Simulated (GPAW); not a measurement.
Entries from a set of simulations; values are calculated unless marked as measured.

```
! title: Si K ELNES/XANES of diamond-type (Si)₁₋ₓ(Ge)ₓ at x = 0 from DFT
! method: X-ray absorption from dipole matrix elements to empty bands, plane-wave PAW PBE (and 1 further level or step)
! program: GPAW 26.7.0
! settings of one run: absorber element Si, edge K, core hole XCH, cutoff 400 eV, 3×3×3 k-mesh, smearing width 0.04 eV, charge keyword -1 e, hole distance 7.681 Å, k mesh spectrum 4×4×4, empty bands 164, core width tabulated 0.48 eV
! cost: 3 runs, 90 s in all on 4 MPI ranks of Arm Neoverse V2, shared host (the runs of this entry)
! absorber and edge: Si K, atom 1 of the ground-state input (counted from 1)
! surroundings: 4 Si at 2.35 Å (tetrahedral)
! highest intensity below 16 eV: 3.6 eV above the zero, height 1.69
! photon energy of the zero, with the added terms: 1836.6 eV (raw 1851.6 eV; uncertain by a few eV)
CELL_PARAMETERS angstrom
0.00000 5.43100 5.43100
5.43100 0.00000 5.43100
5.43100 5.43100 0.00000
ATOMIC_POSITIONS crystal
Si 0.00000 0.00000 0.00000
Si 0.12500 0.12500 0.12500
Si 0.00000 0.00000 0.50000
Si 0.12500 0.12500 0.62500
Si 0.00000 0.50000 0.00000
Si 0.12500 0.62500 0.12500
Si 0.00000 0.50000 0.50000
Si 0.12500 0.62500 0.62500
Si 0.50000 0.00000 0.00000
Si 0.62500 0.12500 0.12500
Si 0.50000 0.00000 0.50000
Si 0.62500 0.12500 0.62500
Si 0.50000 0.50000 0.00000
Si 0.62500 0.62500 0.12500
Si 0.50000 0.50000 0.50000
Si 0.62500 0.62500 0.62500
```

[Logs are printed without paths, hosts, clocks, repeated set-up lines and the standing remarks that a program may print on its own settings, such as how far it seeks lower states.]

[Hosts, paths, dates, database ids (printed as entryN), source tags and the programs' standing remarks are cut or masked in the printed files.]

[Lists of maxima count a maximum above −3 eV only where it reaches 4 % of the highest in the window and stands out from its surroundings by 2 % of it (1.5 % where it reaches 55 %); shoulders and weaker maxima are passed over, and of the rest the first, up to two pre-edge ones and the few strongest are named.]
